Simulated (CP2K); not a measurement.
# Near-edge X-ray absorption of azulene by TDDFT, part 4 of 4

Aim: the absorption lines of gas-phase azulene (C K edge), atom by atom, and how they depend on functional, basis and the core-level correction.

CP2K 2026.2; core excitations of azulene by linear-response TDDFT with core-valence separation.

So far. Step 6 (GW2X on another functional, C K edge): Against PBEh(45%) in aug-cc-pVDZ, the leading lines move by +4.11 eV (C1, to 284.79), +4.17 eV (C2, to 285.42), +4.02 eV (C3, to 284.60), +4.19 eV (C4, to 284.91), +4.26 eV (C5, to 285.36) and +4.09 eV (C6, to 284.87). The next line of C1 over the strength cut lies 4.47 eV higher, against 3.81.

## (8) Scalar relativity, C K edge

Level of this step: core excitations by linear-response TDDFT with core-valence separation, all-electron GAPW, PBEh(45%) (CP2K).

Changed: relativity from none to ZORA.

Input file run.inp:

```
&GLOBAL
  PROJECT mol
  RUN_TYPE ENERGY
  PRINT_LEVEL LOW
  PREFERRED_DIAG_LIBRARY SCALAPACK
&END GLOBAL
&FORCE_EVAL
  &DFT
    BASIS_SET_FILE_NAME EMSL_BASIS_SETS
    POTENTIAL_FILE_NAME POTENTIAL
    AUTO_BASIS RI_XAS MEDIUM
    CHARGE 0
    &MGRID
      CUTOFF 300
      REL_CUTOFF 50
      NGRIDS 5
    &END MGRID
    &QS
      METHOD GAPW
    &END QS
    &POISSON
      PERIODIC NONE
      PSOLVER WAVELET
    &END POISSON
    &SCF
      SCF_GUESS ATOMIC
      EPS_SCF 1.0E-07
      MAX_SCF 60
    &END SCF
    &RELATIVISTIC
      METHOD ZORA
      ZORA_TYPE MP
      TRANSFORMATION ATOM
    &END RELATIVISTIC
    &XC
      &XC_FUNCTIONAL
        &HYB_GGA_XC_PBEH
          _BETA 0.45
        &END HYB_GGA_XC_PBEH
      &END XC_FUNCTIONAL
      &HF
        FRACTION 0.45
        &MEMORY
          MAX_MEMORY 6000
        &END MEMORY
      &END HF
    &END XC
    &XAS_TDP
      &DONOR_STATES
        DEFINE_EXCITED BY_INDEX
        ATOM_LIST 1 2 3 4 5 6
        STATE_TYPES 1s 1s 1s 1s 1s 1s
        N_SEARCH 10
        LOCALIZE
      &END DONOR_STATES
      TAMM_DANCOFF T
      N_EXCITED 30
      GRID C 150 200
      &KERNEL
        RI_REGION 3
        &XC_FUNCTIONAL
          &HYB_GGA_XC_PBEH
            _BETA 0.45
          &END HYB_GGA_XC_PBEH
        &END XC_FUNCTIONAL
        &EXACT_EXCHANGE
          FRACTION 0.45
        &END EXACT_EXCHANGE
      &END KERNEL
    &END XAS_TDP
    &LOCALIZE
    &END LOCALIZE
  &END DFT
  &SUBSYS
    &CELL
      ABC 16 16 16
      PERIODIC NONE
    &END CELL
    &TOPOLOGY
      &CENTER_COORDINATES
      &END CENTER_COORDINATES
    &END TOPOLOGY
    &COORD
      C    -2.408317   -0.478469    0.028313
      C    -2.061479    0.850894    0.302717
      C    -0.787955    1.433160    0.362276
      C     0.455893    0.838117    0.160288
      C     1.706711    1.483463    0.235138
      C     2.714726    0.536707   -0.031625
      C     2.133961   -0.721557   -0.280655
      C     0.734448   -0.597485   -0.174812
      C    -0.191583   -1.624248   -0.351630
      C    -1.588530   -1.575901   -0.261260
      H    -3.479870   -0.690897    0.043348
      H    -2.897541    1.523529    0.500452
      H    -0.763555    2.500943    0.598537
      H     1.856203    2.536388    0.459543
      H     3.782309    0.747748   -0.045751
      H     2.664427   -1.641038   -0.514189
      H     0.236875   -2.601827   -0.591287
      H    -2.106724   -2.519527   -0.439403
    &END COORD
    &KIND C
      BASIS_SET aug-cc-pVDZ
      POTENTIAL ALL
    &END KIND
    &KIND H
      BASIS_SET aug-cc-pVDZ
      POTENTIAL ALL
    &END KIND
  &END SUBSYS
&END FORCE_EVAL
```

Started as:

```console
$ OMP_NUM_THREADS=2 cp2k.psmp -i run.inp -o run.out
```

Numbers of over 12 decimals in the logs are rounded to 6 here.

What it wrote:

```text
[banner, memory and clock lines left out]
 [... set-up lines ...]
 [... banner ...]
 TOTAL NUMBERS AND MAXIMUM NUMBERS
  Total number of            - Atomic kinds:                                   2
                             - Atoms:                                         18
                             - Shell sets:                                   120
                             - Shells:                                       130
                             - Primitive Cartesian functions:                226
                             - Cartesian basis functions:                    322
                             - Spherical basis functions:                    302
  Maximum angular momentum of the orbital basis functions:                     2
 SCF PARAMETERS         Density guess:                                    ATOMIC
                        max_scf:                                              60
                        max_scf_history:                                       0
                        max_diis:                                              4
                        eps_scf:                                        1.00E-07
                        eps_scf_history:                                0.00E+00
                        eps_diis:                                       1.00E-01
                        eps_eigval:                                     1.00E-05
                        level_shift [a.u.]:                             0.000000
                        Mixing method:                           DIRECT_P_MIXING
                        No outer SCF
 Extrapolation method: initial_guess
 Number of electrons:                                                         68
 Number of occupied orbitals:                                                 34
 Number of molecular orbitals:                                                34
 Number of orbital functions:                                                302
 Number of independent orbital functions:                                    302
 SCF WAVEFUNCTION OPTIMIZATION
  Step     Update method      Time    Convergence         Total energy    Change
     1 P_Mix/Diag. 0.40E+00   57.2 96604.18879828      -389.0897771843 -3.89E+02
     2 P_Mix/Diag. 0.40E+00    9.9     1.8127E+05      -389.1099751673 -2.02E-02
 *** WARNING in pw/ps_wavelet_methods.F:234 :: Density non-zero on the ***
 *** edges of the unit cell: wrong results in WAVELET solver           ***
     3 P_Mix/Diag. 0.40E+00    9.7     1.3078E+05      -397.4366102451 -8.33E+00
 *** WARNING in pw/ps_wavelet_methods.F:234 :: Density non-zero on the ***
 *** edges of the unit cell: wrong results in WAVELET solver           ***
     4 P_Mix/Diag. 0.40E+00   10.0     1.3591E+05      -411.2903506339 -1.39E+01
 *** WARNING in pw/ps_wavelet_methods.F:234 :: Density non-zero on the ***
 *** edges of the unit cell: wrong results in WAVELET solver           ***
[...]
*** WARNING in pw/ps_wavelet_methods.F:234 :: Density non-zero on the ***
 *** edges of the unit cell: wrong results in WAVELET solver           ***
[...]
*** WARNING in pw/ps_wavelet_methods.F:234 :: Density non-zero on the ***
 *** edges of the unit cell: wrong results in WAVELET solver           ***
    59 P_Mix/Diag. 0.40E+00    9.7  1948.79007340      -492.8157194029 -3.89E-01
 *** WARNING in pw/ps_wavelet_methods.F:234 :: Density non-zero on the ***
 *** edges of the unit cell: wrong results in WAVELET solver           ***
    60 P_Mix/Diag. 0.40E+00    9.9  1935.61086689      -492.4267008875  3.89E-01
  Leaving inner SCF loop after reaching    60 steps.
  Electronic density on regular grids:        -49.2530998217       18.7469001783
  Core density on regular grids:               68.0000000000       -0.0000000000
  Hard and soft densities (Lebedev):     -3366164.4048314444 -3366145.6579128560
  Total Rho_soft + Rho1_hard - Rho1_soft      -68.0000184099
  Total charge density (r-space):              -0.0000184099
  Total Rho_soft + Rho0_soft (g-space):        -0.0000185061
  Overlap energy of the core charge distribution:               1.76586e-05
  Self energy of the core charge distribution:               -302.411258
  Core Hamiltonian energy:                                    -53.515021
  Hartree energy:                                             139.694728
  Exchange-correlation energy:                                 -9.845469
  Hartree-Fock Exchange energy:                              -167.063785
  GAPW| Exc from hard and soft atomic rho1:                   -19.803449
  GAPW| local Eh = 1 center integrals:                        -79.482464
  Total energy:                                              -492.426701
 *******************************************************************************
 *   ___                                                                       *
 *  /   \                                                                      *
 * [ABORT]                                                                     *
 *  \___/     SCF run NOT converged. To continue the calculation regardless,   *
 *    |             please set the keyword IGNORE_CONVERGENCE_FAILURE.         *
 *  O/|                                                                        *
 * /| |                                                                        *
 * / \                                                            qs_scf.F:702 *
 *******************************************************************************
```

The job ended after 11 min (2 threads of Arm Neoverse V2, shared host; peak memory 5.6 GiB).

No converged result was reached; the numbers in the log don't describe the system.

## (9) A changed run, C K edge

In this try the input is made faulty on purpose, to show what that does.

Input file run.inp:

```
&GLOBAL
  PROJECT mol
  RUN_TYPE ENERGY
  PRINT_LEVEL LOW
  PREFERRED_DIAG_LIBRARY SCALAPACK
&END GLOBAL
&FORCE_EVAL
  &DFT
    BASIS_SET_FILE_NAME EMSL_BASIS_SETS
    POTENTIAL_FILE_NAME POTENTIAL
    AUTO_BASIS RI_XAS MEDIUM
    CHARGE 0
    &MGRID
      CUTOFF 300
      REL_CUTOFF 50
      NGRIDS 5
    &END MGRID
    &QS
      METHOD GAPW
    &END QS
    &POISSON
      PERIODIC NONE
      PSOLVER WAVELET
    &END POISSON
    &SCF
      SCF_GUESS RESTART
      EPS_SCF 1.0E-07
      MAX_SCF 60
    &END SCF
    &XC
      &XC_FUNCTIONAL
        &HYB_GGA_XC_PBEH
          _BETA 0.45
        &END HYB_GGA_XC_PBEH
      &END XC_FUNCTIONAL
      &HF
        FRACTION 0.45
        &MEMORY
          MAX_MEMORY 6000
        &END MEMORY
      &END HF
    &END XC
    &XAS_TDP
      &DONOR_STATES
        DEFINE_EXCITED BY_INDEX
        ATOM_LIST 1 2 3 4 5 6
        STATE_TYPES 1s 1s 1s 1s 1s 1s
        N_SEARCH 10
        LOCALIZE
      &END DONOR_STATES
      TAMM_DANCOFF T
      N_EXCITED 2
      GRID C 150 200
      &KERNEL
        RI_REGION 3
        &XC_FUNCTIONAL
          &HYB_GGA_XC_PBEH
            _BETA 0.45
          &END HYB_GGA_XC_PBEH
        &END XC_FUNCTIONAL
        &EXACT_EXCHANGE
          FRACTION 0.45
        &END EXACT_EXCHANGE
      &END KERNEL
    &END XAS_TDP
    &LOCALIZE
    &END LOCALIZE
  &END DFT
  &SUBSYS
    &CELL
      ABC 16 16 16
      PERIODIC NONE
    &END CELL
    &TOPOLOGY
      &CENTER_COORDINATES
      &END CENTER_COORDINATES
    &END TOPOLOGY
    &COORD
      C    -2.408317   -0.478469    0.028313
      C    -2.061479    0.850894    0.302717
      C    -0.787955    1.433160    0.362276
      C     0.455893    0.838117    0.160288
      C     1.706711    1.483463    0.235138
      C     2.714726    0.536707   -0.031625
      C     2.133961   -0.721557   -0.280655
      C     0.734448   -0.597485   -0.174812
      C    -0.191583   -1.624248   -0.351630
      C    -1.588530   -1.575901   -0.261260
      H    -3.479870   -0.690897    0.043348
      H    -2.897541    1.523529    0.500452
      H    -0.763555    2.500943    0.598537
      H     1.856203    2.536388    0.459543
      H     3.782309    0.747748   -0.045751
      H     2.664427   -1.641038   -0.514189
      H     0.236875   -2.601827   -0.591287
      H    -2.106724   -2.519527   -0.439403
    &END COORD
    &KIND C
      BASIS_SET aug-cc-pVDZ
      POTENTIAL ALL
    &END KIND
    &KIND H
      BASIS_SET aug-cc-pVDZ
      POTENTIAL ALL
    &END KIND
  &END SUBSYS
&END FORCE_EVAL
```

What it wrote:

```text
 [... SCF ...]
 Total energy:                                              -385.452652
 [...]
  # Start of calculations for donor state of type 1s for atom   4 of kind C
    The following localized MO(s) have been associated with the donor state(s)
    based on the overlap with the components of a minimal STO basis:
                                             Spin   MO index     overlap(sum)
                                                1          6          0.96931
[...]
Mulliken population analysis retricted to the associated MO(s) yields:
                                                  Spin  MO index     charge
                                                     1         4      0.973
    Calculations done:
    First singlet XAS excitation energy (eV):                281.245733
  !===========================================================================!
  !     End of TDDFPT driven X-rays absorption spectroscopy calculations      !
  !===========================================================================!
 ENERGY| Total FORCE_EVAL ( QS ) energy [hartree]           -385.452652
```

The job ended after 99 s (2 threads; peak memory 5.8 GiB).

The input has a fault: far too few excited states. Against PBEh(45%) in aug-cc-pVDZ, the leading lines stay where they were.

```
                    atom  energy (eV)  states  strength, one atom
C1 (bonded to 2 C and H)       280.68       1              0.0482
C2 (bonded to 2 C and H)       281.25       1              0.0432
                               281.92       1              0.0035
C3 (bonded to 2 C and H)       280.58       1              0.0507
                               282.95       1              0.0020
      C4 (bonded to 3 C)       280.72       1              0.0352
                               282.40       1              0.0054
C5 (bonded to 2 C and H)       281.10       1              0.0368
                               281.56       1              0.0040
C6 (bonded to 2 C and H)       280.78       1              0.0440
```

## (10) The C K edge level by level

```
           level  exact exchange (%)  C1 (eV)  C2 (eV)  C3 (eV)  C4 (eV)  C5 (eV)  C6 (eV)
       PBEh(45%)                  45   280.68   281.25   280.58   280.72   281.10   280.78
       PBEh(60%)                  60   284.78   285.44   284.62   285.03   285.41   284.98
PBEh(45%) + GW2X                  45   286.13   286.68   286.00   286.11   286.54   286.10
PBEh(60%) + GW2X                  60   284.79   285.42   284.60   284.91   285.36   284.87
```

Leading lines.

## (11) Summary of results

```
C 1s ionisation energy, PBEh(45%) + GW2X  : C1 292.12, C2 291.79, C3 292.15, C4 291.73, C5 291.08 and C6 291.35 eV
C K edge, leading lines, PBEh(45%) + GW2X : C1 286.13 eV, C2 286.68 eV, C3 286.00 eV, C4 286.11 eV, C5 286.54 eV and C6 286.10 eV
```

**Reading.** With GW2X the ionisation energy of C1 follows the functional less (292.12 and 292.28 eV) than the term value does (5.99 and 7.49 eV). At the C K edge the leading line of C1 moves from 280.7 eV (PBEh(45%)) to 284.8 eV (PBEh(60%)); with GW2X it lies at 286.1 eV (PBEh(45%)) and 284.8 eV (PBEh(60%)). At PBEh(45%) + GW2X the leading lines run from C3 (bonded to 2 C and H) to C2 (bonded to 2 C and H) over 0.68 eV. Lines are vertical, at one geometry, with no vibrational structure. GW2X ionisation energies and lines can be off by 1 to 2 eV either way, and a good line position may hide errors that cancel. These values hold no scalar relativity, about 0.1 eV for C 1s. Rydberg lines, and the discretised continuum above threshold, depend on the basis and the box.

[Banner, clock and machine lines of the logs are left out without a mark of their own.]

[Logs are printed without paths, hosts, clocks, repeated set-up lines and the standing remarks that a program may print on its own settings, such as how far it seeks lower states.]

[Hosts, paths, dates, database ids (printed as entryN), source tags and the programs' standing remarks are cut or masked in the printed files.]
